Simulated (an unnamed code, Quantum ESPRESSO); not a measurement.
# 1T-MnF2, 1 layer: response to a perpendicular field, part 3 of 6

How does 1T-MnF2, 1 layer respond to a gate-like field without added charge?

Quantum ESPRESSO 7.5; plane-wave DFT, RPBE, GBRV ultrasoft pseudopotentials made under PBE; geometry and cross-check by the unnamed code with PAW datasets.

So far. Step 3 (Ground state: no field): The run needed 13 iterations to bring the estimated error under 1e-09 Ry; the largest force on any atom, held or free, is 0.23 eV/Å. The cell keeps a moment of 5.0 μB. Step 4 (Potential by pp.x): The vacuum is flat to 0.1 meV/Å, so its level is well defined. Inside the slab the curve depends on the local part of the pseudopotentials; only the vacuum level has a meaning of its own.

### Step 5. Bands along a path: no field

The density is frozen and the levels are solved along a path.

Contents of f0.bands.in:

```
&control
  prefix = 'f0.bands'
  outdir = './out'
  pseudo_dir = './pseudo'
  calculation = 'bands'
  tefield = .true.
  dipfield = .true.
/
&system
  ibrav = 0
  nat = 3
  ntyp = 2
  ecutwfc = 40
  ecutrho = 200
  input_dft = 'rpbe'
  occupations = 'smearing'
  smearing = 'fd'
  degauss = 0.004
  edir = 3
  emaxpos = 0.97
  eopreg = 0.04
  eamp = 0.0
  nbnd = 20
  nspin = 2
  starting_magnetization(2) = 0.67
/
&electrons
  conv_thr = 1e-07
  mixing_beta = 0.4
  electron_maxstep = 120
  mixing_mode = 'local-TF'
/
ATOMIC_SPECIES
  F   18.9984  f_pbe_v1.4.uspp.F.UPF
  Mn  54.9380  mn_pbe_v1.5.uspp.F.UPF
CELL_PARAMETERS angstrom
  3.33998657526777 0.00000000000000 0.00000000000000
  -1.66999328763389 2.89251322248088 0.00000000000000
  0.00000000000000 0.00000000000000 19.27496372880000
ATOMIC_POSITIONS crystal
  F   0.666666666667 0.333333333333 0.450099526108
  Mn  -0.000000000000 0.000000000000 0.499999997183
  F   0.333333333333 0.666666666667 0.549900476709
K_POINTS crystal_b
4
  0.0000000000 0.0000000000 0.0000000000 14
  0.5000000000 0.0000000000 0.0000000000 14
  0.3333333333 0.3333333333 0.0000000000 14
  0.0000000000 0.0000000000 0.0000000000 1
```

The run is started by

```console
$ cp -r out/f0.save out/f0.bands.save
$ cp out/f0.xml out/f0.bands.xml
$ OMP_NUM_THREADS=1 mpirun -n 4 pw.x -nk 4 -in f0.bands.in > f0.bands.out
```

The log of the run:

```text
[banner, memory and clock lines left out]
Program PWSCF v.7.5 starts

          URL

     Presently no symmetry can be used with electric field

     IMPORTANT: XC functional enforced from input :
     Exchange-correlation= RPBE
                           (   1   4  44   4   0   0   0)
     Any further DFT definition will be discarded
     Please, verify this is what you really want

     Atomic positions and unit cell read from directory:
     ./out/f0.bands.save/

     G-vector sticks info

     bravais-lattice index     =            0
     lattice parameter (alat)  =       6.3117  a.u.
     unit-cell volume          =    1256.6382 (a.u.)^3
     number of atoms/cell      =            3
     number of atomic types    =            2
     number of electrons       =        29.00
     number of Kohn-Sham states=           20
     kinetic-energy cutoff     =      40.0000  Ry
     charge density cutoff     =     200.0000  Ry
     Exchange-correlation= RPBE
                           (   1   4  44   4   0   0   0)

     celldm(1)=   6.311660  celldm(2)=   0.000000  celldm(3)=   0.000000
     celldm(4)=   0.000000  celldm(5)=   0.000000  celldm(6)=   0.000000

     crystal axes: (cart. coord. in units of alat)
               a(1) = (   1.000000   0.000000   0.000000 )
               a(2) = (  -0.500000   0.866025   0.000000 )
               a(3) = (   0.000000   0.000000   5.770970 )

     reciprocal axes: (cart. coord. in units 2 pi/alat)
               b(1) = (  1.000000  0.577350 -0.000000 )
               b(2) = (  0.000000  1.154701  0.000000 )
               b(3) = (  0.000000 -0.000000  0.173281 )

     PseudoPot. # 1 for F  read from file:
     ./pseudo/f_pbe_v1.4.uspp.F.UPF
     Pseudo is Ultrasoft, Zval =  7.0
     Generated by new atomic code, or converted to UPF format
     Using radial grid of  799 points,  4 beta functions with:
                l(1) =   0
                l(2) =   0
                l(3) =   1
                l(4) =   1
     Q(r) pseudized with  8 coefficients,  rinner =    0.950   0.950   0.950

     PseudoPot. # 2 for Mn read from file:
     ./pseudo/mn_pbe_v1.5.uspp.F.UPF
     Pseudo is Ultrasoft + core correction, Zval = 15.0
     Generated by new atomic code, or converted to UPF format
     Using radial grid of  859 points,  6 beta functions with:
                l(1) =   0
                l(2) =   0
                l(3) =   1
                l(4) =   1
                l(5) =   2
                l(6) =   2
     Q(r) pseudized with  8 coefficients,  rinner =    0.950   0.950   0.950
                                                       0.950   0.950

     atomic species   valence    mass     pseudopotential
     F                 7.00    18.99840     F ( 1.00)
     Mn               15.00    54.93800     Mn( 1.00)

     Starting magnetic structure
     atomic species   magnetization
     F               0.000
     Mn              0.670

     No symmetry found

   Cartesian axes

     site n.     atom                  positions (alat units)
         1        F      tau(   1) = (   0.5000000   0.2886751   2.5975111  )
         2        Mn     tau(   2) = (   0.0000000   0.0000000   2.8854852  )
         3        F      tau(   3) = (  -0.0000000   0.5773503   3.1734594  )

     number of k points=    43  Fermi-Dirac smearing, width (Ry)=  0.0040
                       cart. coord. in units 2pi/alat
        k(    1) = (   0.0000000   0.0000000   0.0000000), wk =   0.0232558
        k(    2) = (   0.0357143   0.0206197   0.0000000), wk =   0.0232558
        k(    3) = (   0.0714286   0.0412393   0.0000000), wk =   0.0232558
        k(    4) = (   0.1071429   0.0618590   0.0000000), wk =   0.0232558
        k(    5) = (   0.1428571   0.0824786   0.0000000), wk =   0.0232558
        k(    6) = (   0.1785714   0.1030983   0.0000000), wk =   0.0232558
        k(    7) = (   0.2142857   0.1237179   0.0000000), wk =   0.0232558
        k(    8) = (   0.2500000   0.1443376   0.0000000), wk =   0.0232558
        k(    9) = (   0.2857143   0.1649572   0.0000000), wk =   0.0232558
        k(   10) = (   0.3214286   0.1855769   0.0000000), wk =   0.0232558
        k(   11) = (   0.3571429   0.2061965   0.0000000), wk =   0.0232558
        k(   12) = (   0.3928571   0.2268162   0.0000000), wk =   0.0232558
        k(   13) = (   0.4285714   0.2474358   0.0000000), wk =   0.0232558
        k(   14) = (   0.4642857   0.2680555   0.0000000), wk =   0.0232558
        k(   15) = (   0.5000000   0.2886751   0.0000000), wk =   0.0232558
        k(   16) = (   0.4880952   0.3092948   0.0000000), wk =   0.0232558
        k(   17) = (   0.4761905   0.3299144   0.0000000), wk =   0.0232558
        k(   18) = (   0.4642857   0.3505341   0.0000000), wk =   0.0232558
        k(   19) = (   0.4523810   0.3711537   0.0000000), wk =   0.0232558
        k(   20) = (   0.4404762   0.3917734   0.0000000), wk =   0.0232558
        k(   21) = (   0.4285714   0.4123930   0.0000000), wk =   0.0232558
        k(   22) = (   0.4166667   0.4330127   0.0000000), wk =   0.0232558
        k(   23) = (   0.4047619   0.4536324   0.0000000), wk =   0.0232558
        k(   24) = (   0.3928571   0.4742520   0.0000000), wk =   0.0232558
        k(   25) = (   0.3809524   0.4948717   0.0000000), wk =   0.0232558
        k(   26) = (   0.3690476   0.5154913   0.0000000), wk =   0.0232558
        k(   27) = (   0.3571429   0.5361110   0.0000000), wk =   0.0232558
        k(   28) = (   0.3452381   0.5567306   0.0000000), wk =   0.0232558
        k(   29) = (   0.3333333   0.5773503   0.0000000), wk =   0.0232558
        k(   30) = (   0.3095238   0.5361110   0.0000000), wk =   0.0232558
        k(   31) = (   0.2857143   0.4948717   0.0000000), wk =   0.0232558
        k(   32) = (   0.2619048   0.4536324   0.0000000), wk =   0.0232558
        k(   33) = (   0.2380952   0.4123930   0.0000000), wk =   0.0232558
        k(   34) = (   0.2142857   0.3711537   0.0000000), wk =   0.0232558
        k(   35) = (   0.1904762   0.3299144   0.0000000), wk =   0.0232558
        k(   36) = (   0.1666667   0.2886751   0.0000000), wk =   0.0232558
        k(   37) = (   0.1428571   0.2474358   0.0000000), wk =   0.0232558
        k(   38) = (   0.1190476   0.2061965   0.0000000), wk =   0.0232558
        k(   39) = (   0.0952381   0.1649572   0.0000000), wk =   0.0232558
        k(   40) = (   0.0714286   0.1237179   0.0000000), wk =   0.0232558
        k(   41) = (   0.0476190   0.0824786   0.0000000), wk =   0.0232558
        k(   42) = (   0.0238095   0.0412393   0.0000000), wk =   0.0232558
        k(   43) = (   0.0000000   0.0000000   0.0000000), wk =   0.0232558

[...]
-8.0630  -7.7622  -7.3824  -7.0871  -0.4832  -0.1980   0.1019   0.4573
     0.9225   4.1643   4.7333   5.2121

          k = 0.4643 0.2681 0.0000 (  5383 PWs)   bands (ev):

   -78.8027 -47.7269 -47.6284 -47.5998 -26.2634 -26.1818  -9.1905  -8.5490
    -8.0367  -7.7958  -7.3099  -7.1555  -0.4892  -0.2025   0.1155   0.4585
     0.9237   4.6696   5.1990   5.7555

          k = 0.5000 0.2887 0.0000 (  5378 PWs)   bands (ev):

   -78.8027 -47.7268 -47.6288 -47.5999 -26.2523 -26.1903  -9.2043  -8.5477
    -8.0261  -7.8089  -7.2535  -7.2105  -0.4913  -0.2040   0.1201   0.4592
     0.9241   5.0472   5.4081   5.5300

          k = 0.4881 0.3093 0.0000 (  5370 PWs)   bands (ev):

   -78.8027 -47.7268 -47.6287 -47.6001 -26.2520 -26.1902  -9.2012  -8.5489
    -8.0328  -7.8069  -7.2521  -7.2113  -0.4886  -0.2043   0.1185   0.4601
     0.9203   5.0608   5.4139   5.5365

          k = 0.4762 0.3299 0.0000 (  5366 PWs)   bands (ev):

   -78.8027 -47.7268 -47.6285 -47.6005 -26.2513 -26.1900  -9.1921  -8.5525
    -8.0523  -7.8012  -7.2480  -7.2137  -0.4808  -0.2049   0.1138   0.4628
     0.9092   5.1010   5.4310   5.5557

          k = 0.4643 0.3505 0.0000 (  5364 PWs)   bands (ev):

   -78.8027 -47.7267 -47.6282 -47.6011 -26.2502 -26.1897  -9.1771  -8.5583
    -8.0837  -7.7918  -7.2419  -7.2178  -0.4685  -0.2056   0.1062   0.4673
     0.8916   5.1666   5.4594   5.5878

          k = 0.4524 0.3712 0.0000 (  5362 PWs)   bands (ev):

   -78.8027 -47.7267 -47.6277 -47.6020 -26.2486 -26.1894  -9.1563  -8.5659
    -8.1253  -7.7791  -7.2348  -7.2235  -0.4525  -0.2062   0.0959   0.4735
     0.8687   5.2556   5.4987   5.6327

          k = 0.4405 0.3918 0.0000 (  5350 PWs)   bands (ev):

   -78.8026 -47.7266 -47.6271 -47.6031 -26.2465 -26.1890  -9.1302  -8.5749
    -8.1751  -7.7635  -7.2306  -7.2277  -0.4341  -0.2059   0.0831   0.4815
     0.8419   5.3655   5.5485   5.6905

          k = 0.4286 0.4124 0.0000 (  5342 PWs)   bands (ev):

   -78.8026 -47.7265 -47.6264 -47.6044 -26.2440 -26.1889  -9.0990  -8.5849
    -8.2314  -7.7455  -7.2391  -7.2215  -0.4149  -0.2041   0.0682   0.4912
     0.8127   5.4933   5.6082   5.7614

          k = 0.4167 0.4330 0.0000 (  5342 PWs)   bands (ev):

   -78.8026 -47.7264 -47.6255 -47.6058 -26.2410 -26.1889  -9.0633  -8.5953
    -8.2923  -7.7258  -7.2484  -7.2168  -0.3967  -0.1997   0.0517   0.5025
     0.7824   5.6356   5.6771   5.8457

          k = 0.4048 0.4536 0.0000 (  5336 PWs)   bands (ev):

   -78.8025 -47.7264 -47.6246 -47.6074 -26.2376 -26.1894  -9.0237  -8.6059
    -8.3557  -7.7050  -7.2581  -7.2142  -0.3812  -0.1917   0.0339   0.5152
     0.7522   5.7545   5.7880   5.9444

          k = 0.3929 0.4743 0.0000 (  5338 PWs)   bands (ev):

   -78.8025 -47.7263 -47.6236 -47.6091 -26.2337 -26.1903  -8.9808  -8.6161
    -8.4199  -7.6843  -7.2673  -7.2142  -0.3695  -0.1796   0.0152   0.5293
     0.7230   5.8393   5.9440   6.0602

          k = 0.3810 0.4949 0.0000 (  5336 PWs)   bands (ev):

   -78.8025 -47.7262 -47.6224 -47.6108 -26.2293 -26.1919  -8.9357  -8.6256
    -8.4830  -7.6646  -7.2749  -7.2170  -0.3620  -0.1636  -0.0040   0.5444
     0.6955   5.9301   6.0952   6.1972

          k = 0.3690 0.5155 0.0000 (  5328 PWs)   bands (ev):

   -78.8025 -47.7261 -47.6212 -47.6125 -26.2246 -26.1943  -8.8896  -8.6341
    -8.5429  -7.6475  -7.2793  -7.2228  -0.3580  -0.1447  -0.0236   0.5603
     0.6702   6.0249   6.2376   6.3526

          k = 0.3571 0.5361 0.0000 (  5324 PWs)   bands (ev):

   -78.8024 -47.7261 -47.6199 -47.6141 -26.2193 -26.1977  -8.8450  -8.6416
    -8.5967  -7.6345  -7.2789  -7.2317  -0.3564  -0.1242  -0.0433   0.5767
     0.6474   6.1199   6.3735   6.5129

          k = 0.3452 0.5567 0.0000 (  5300 PWs)   bands (ev):

   -78.8024 -47.7260 -47.6186 -47.6157 -26.2137 -26.2021  -8.8077  -8.6477
    -8.6380  -7.6264  -7.2723  -7.2437  -0.3561  -0.1033  -0.0631   0.5933
     0.6273   6.2057   6.4925   6.6659

          k = 0.3333 0.5774 0.0000 (  5274 PWs)   bands (ev):

   -78.8024 -47.7260 -47.6172 -47.6172 -26.2077 -26.2077  -8.7916  -8.6525
    -8.6525  -7.6238  -7.2589  -7.2589  -0.3562  -0.0829  -0.0829   0.6097
     0.6097   6.2508   6.5493   6.8134

          k = 0.3095 0.5361 0.0000 (  5318 PWs)   bands (ev):

   -78.8024 -47.7261 -47.6196 -47.6143 -26.2229 -26.1945  -8.8302  -8.6586
    -8.5944  -7.6316  -7.2985  -7.2135  -0.3548  -0.1229  -0.0460   0.5820
     0.6410   5.9319   6.2744   6.7460

          k = 0.2857 0.4949 0.0000 (  5332 PWs)   bands (ev):

   -78.8025 -47.7263 -47.6212 -47.6114 -26.2438 -26.1799  -8.8736  -8.6602
    -8.5092  -7.6460  -7.3491  -7.1516  -0.3487  -0.1634  -0.0162   0.5629
     0.6691   5.3151   5.7096   6.3076

          k = 0.2619 0.4536 0.0000 (  5346 PWs)   bands (ev):

   -78.8026 -47.7266 -47.6218 -47.6086 -26.2706 -26.1642  -8.8897  -8.6584
    -8.4311  -7.6550  -7.4082  -7.0835  -0.3363  -0.2038   0.0046   0.5503
     0.6938   4.6743   5.1102   5.6207

          k = 0.2381 0.4124 0.0000 (  5368 PWs)   bands (ev):

   -78.8028 -47.7271 -47.6212 -47.6058 -26.3031 -26.1477  -8.8743  -8.6536
    -8.3675  -7.6509  -7.4723  -7.0174  -0.3181  -0.2430   0.0146   0.5430
     0.7166   4.0527   4.5395   4.9843

          k = 0.2143 0.3712 0.0000 (  5378 PWs)   bands (ev):

   -78.8030 -47.7276 -47.6195 -47.6032 -26.3403 -26.1308  -8.8293  -8.6450
    -8.3213  -7.6304  -7.5359  -6.9597  -0.2954  -0.2791   0.0119   0.5411
     0.7397   3.4625   4.0141   4.4038

          k = 0.1905 0.3299 0.0000 (  5366 PWs)   bands (ev):

   -78.8033 -47.7283 -47.6168 -47.6009 -26.3811 -26.1139  -8.7615  -8.6310
    -8.2927  -7.5943  -7.5914  -6.9158  -0.3102  -0.2712  -0.0043   0.5463
     0.7655   2.9090   3.5397   3.8811

          k = 0.1667 0.2887 0.0000 (  5375 PWs)   bands (ev):

   -78.8036 -47.7291 -47.6133 -47.5988 -26.4238 -26.0975  -8.6824  -8.6092
    -8.2801  -7.6285  -7.5459  -6.8897  -0.3341  -0.2494  -0.0328   0.5620
     0.7945   2.3967   3.1176   3.4175

          k = 0.1429 0.2474 0.0000 (  5387 PWs)   bands (ev):

   -78.8039 -47.7299 -47.6092 -47.5970 -26.4665 -26.0820  -8.6078  -8.5784
    -8.2808  -7.6351  -7.4901  -6.8835  -0.3497  -0.2355  -0.0692   0.5919
     0.8251   1.9313   2.7476   3.0141

          k = 0.1190 0.2062 0.0000 (  5385 PWs)   bands (ev):

   -78.8042 -47.7307 -47.6050 -47.5954 -26.5072 -26.0679  -8.5532  -8.5384
    -8.2910  -7.6015  -7.4321  -6.8969  -0.3568  -0.2358  -0.1078   0.6391
     0.8530   1.5232   2.4282   2.6718

          k = 0.0952 0.1650 0.0000 (  5395 PWs)   bands (ev):

   -78.8044 -47.7314 -47.6009 -47.5942 -26.5438 -26.0556  -8.5254  -8.4912
    -8.3067  -7.5302  -7.3771  -6.9268  -0.3566  -0.2531  -0.1462   0.7048
     0.8664   1.1933   2.1573   2.3915

          k = 0.0714 0.1237 0.0000 (  5393 PWs)   bands (ev):

   -78.8047 -47.7321 -47.5973 -47.5932 -26.5744 -26.0456  -8.5191  -8.4414
    -8.3237  -7.4381  -7.3296  -6.9665  -0.3516  -0.2810  -0.1899   0.7866
     0.8090   1.0093   1.9330   2.1733

          k = 0.0476 0.0825 0.0000 (  5385 PWs)   bands (ev):

   -78.8049 -47.7325 -47.5945 -47.5926 -26.5975 -26.0383  -8.5239  -8.3960
    -8.3384  -7.3493  -7.2933  -7.0068  -0.3450  -0.3088  -0.2410   0.6756
     0.8759   0.9826   1.7551   2.0176

          k = 0.0238 0.0412 0.0000 (  5375 PWs)   bands (ev):

   -78.8050 -47.7328 -47.5926 -47.5922 -26.6119 -26.0337  -8.5304  -8.3636
    -8.3483  -7.2859  -7.2707  -7.0369  -0.3396  -0.3293  -0.2854   0.5869
     0.9540   0.9854   1.6309   1.9242

          k = 0.0000 0.0000 0.0000 (  5413 PWs)   bands (ev):

   -78.8050 -47.7329 -47.5920 -47.5920 -26.6168 -26.0322  -8.5332  -8.3518
    -8.3518  -7.2631  -7.2631  -7.0482  -0.3375  -0.3375  -0.3026   0.5586
     0.9875   0.9875   1.5834   1.8931

     XML data file, pseudopotentials, collected wavefunctions

Note: The following floating-point exceptions are signalling: IEEE_UNDERFLOW_FLAG
Note: The following floating-point exceptions are signalling: IEEE_UNDERFLOW_FLAG
Note: The following floating-point exceptions are signalling: IEEE_UNDERFLOW_FLAG
Note: The following floating-point exceptions are signalling: IEEE_UNDERFLOW_FLAG
[key lines of the parts left out:]
Dipole field         -0.0000 Ry au,
```

Band numbers count within the set of bands kept for display. Electronic bands along the path, in eV, zero at the Fermi level, which the smearing puts inside the gap; # counts the bands kept:

| point | up #9 | up #10 | up #11 | up #12 | down #7 | down #8 | down #9 | down #10 |
| --- | --- | --- | --- | --- | --- | --- | --- | --- |
| Γ | -2.54 | -1.20 | -1.20 | 1.24 | 1.52 | 1.52 | 1.56 | 2.42 |
| halfway | -2.69 | -1.72 | -1.34 | 2.88 | 1.44 | 1.71 | 1.77 | 2.39 |
| M | -2.78 | -1.94 | -1.38 | 5.87 | 1.37 | 1.65 | 1.98 | 2.32 |
| halfway | -2.73 | -1.91 | -1.55 | 6.10 | 1.46 | 1.66 | 1.91 | 2.36 |
| K | -2.68 | -1.79 | -1.79 | 6.47 | 1.50 | 1.78 | 1.78 | 2.47 |
| halfway | -2.75 | -1.76 | -1.46 | 3.36 | 1.52 | 1.61 | 1.83 | 2.42 |
| Γ | -2.54 | -1.20 | -1.20 | 1.24 | 1.52 | 1.52 | 1.56 | 2.42 |

### Step 6. Ground state: field 0.1 V/Å

eamp is the field in Hartree atomic units (1 a.u. = 51.42 V/Å). With dipfield on, it is the field in the vacuum beside an isolated sheet. The run starts from the density of the one before.

Contents of f1.in:

```
&control
  prefix = 'f1'
  outdir = './out'
  pseudo_dir = './pseudo'
  calculation = 'scf'
  tprnfor = .true.
  tefield = .true.
  dipfield = .true.
/
&system
  ibrav = 0
  nat = 3
  ntyp = 2
  ecutwfc = 40
  ecutrho = 200
  input_dft = 'rpbe'
  occupations = 'smearing'
  smearing = 'fd'
  degauss = 0.004
  edir = 3
  emaxpos = 0.97
  eopreg = 0.04
  eamp = 0.00194469
  nspin = 2
  starting_magnetization(2) = 0.67
/
&electrons
  conv_thr = 1e-09
  mixing_beta = 0.4
  electron_maxstep = 120
  mixing_mode = 'plain'
  startingpot = 'file'
/
ATOMIC_SPECIES
  F   18.9984  f_pbe_v1.4.uspp.F.UPF
  Mn  54.9380  mn_pbe_v1.5.uspp.F.UPF
CELL_PARAMETERS angstrom
  3.33998657526777 0.00000000000000 0.00000000000000
  -1.66999328763389 2.89251322248088 0.00000000000000
  0.00000000000000 0.00000000000000 19.27496372880000
ATOMIC_POSITIONS crystal
  F   0.666666666667 0.333333333333 0.450099526108
  Mn  -0.000000000000 0.000000000000 0.499999997183
  F   0.333333333333 0.666666666667 0.549900476709
K_POINTS automatic
  12 12 1 0 0 0
```

The run is started by

```console
$ cp -r out/f0.save out/f1.save
$ OMP_NUM_THREADS=1 mpirun -n 4 pw.x -nk 4 -in f1.in > f1.out
```

The log of the run:

```text
[banner, memory and clock lines left out]
Program PWSCF v.7.5 starts
[...]
number of electrons       =        29.00
     number of Kohn-Sham states=           19
     kinetic-energy cutoff     =      40.0000  Ry
     charge density cutoff     =     200.0000  Ry
[...]
number of k points=    74  Fermi-Dirac smearing, width (Ry)=  0.0040
[...]
Dense  grid:    60061 G-vectors     FFT dimensions: (  30,  30, 180)
[...]
The initial density is read from file :
[...]
negative rho (up, down):  3.713E-04 1.214E-03
[...]
Starting wfcs are   21 randomized atomic wfcs
[...]
negative rho (up, down):  3.712E-04 1.214E-03
[...]
estimated scf accuracy    <       0.00019866 Ry
     total magnetization       =     5.00 Bohr mag/cell
     absolute magnetization    =     5.00 Bohr mag/cell
[...]
negative rho (up, down):  3.712E-04 1.214E-03
[...]
estimated scf accuracy    <       0.00002485 Ry
     total magnetization       =     5.00 Bohr mag/cell
     absolute magnetization    =     5.00 Bohr mag/cell
[...]
negative rho (up, down):  3.712E-04 1.214E-03
[...]
estimated scf accuracy    <       0.00000044 Ry
     total magnetization       =     5.00 Bohr mag/cell
     absolute magnetization    =     5.00 Bohr mag/cell
[...]
negative rho (up, down):  3.712E-04 1.214E-03
[...]
estimated scf accuracy    <       0.00000006 Ry
     total magnetization       =     5.00 Bohr mag/cell
     absolute magnetization    =     5.00 Bohr mag/cell
[...]
negative rho (up, down):  3.712E-04 1.214E-03
[...]
estimated scf accuracy    <       0.00000003 Ry
     total magnetization       =     5.00 Bohr mag/cell
     absolute magnetization    =     5.00 Bohr mag/cell
[...]
negative rho (up, down):  3.712E-04 1.214E-03
[...]
Computed dipole along edir(3) :
        Dipole                0.0236 Ry au,          0.0599 Debye
        Dipole field          0.0002 Ry au,
        E field amplitude [Ha a.u.]:  1.9447E-03
        Potential amp.        0.1195 Ry
        Total length         34.9674 bohr
[...]
the Fermi energy is    -1.8303 ev
!    total energy              =    -308.79971734 Ry
     estimated scf accuracy    <          5.5E-10 Ry
     smearing contrib. (-TS)   =      -0.00000000 Ry
     internal energy E=F+TS    =    -308.79971734 Ry
[...]
one-electron contribution =   -1536.35766758 Ry
     hartree contribution      =     770.72744267 Ry
     xc contribution           =     -45.79753239 Ry
     ewald contribution        =     502.62812603 Ry
     electric field correction =      -0.00008606 Ry
     total magnetization       =     5.00 Bohr mag/cell
     absolute magnetization    =     5.00 Bohr mag/cell
     convergence has been achieved in   6 iterations
     negative rho (up, down):  3.712E-04 1.214E-03
[...]
Total force =     0.013334     Total SCF correction =     0.000183
[...]
```

Numbers from this step:

```
free energy             : -4201.4342 eV
Fermi energy            : -1.830 eV
dipole along the normal : 0.01247 e·Å
site moments            : 0.0982, 4.245, 0.0992 μB
```

The dipole goes from -0.0000 to 0.0125 e Å, 0.1247 e Å per V/Å.

(Part 3 of 6 ends here.)

[Logs are printed without paths, hosts, clocks, repeated set-up lines and the standing remarks that a program may print on its own settings, such as how far it seeks lower states.]

[Hosts, paths, dates, database ids (printed as entryN), source tags and the programs' standing remarks are cut or masked in the printed files.]

[Maps of the electrostatic potential energy from the unnamed code leave out the sawtooth potential of an applied field or a dipole correction, so their vacuum need not be flat; planar profiles and work functions include it.]
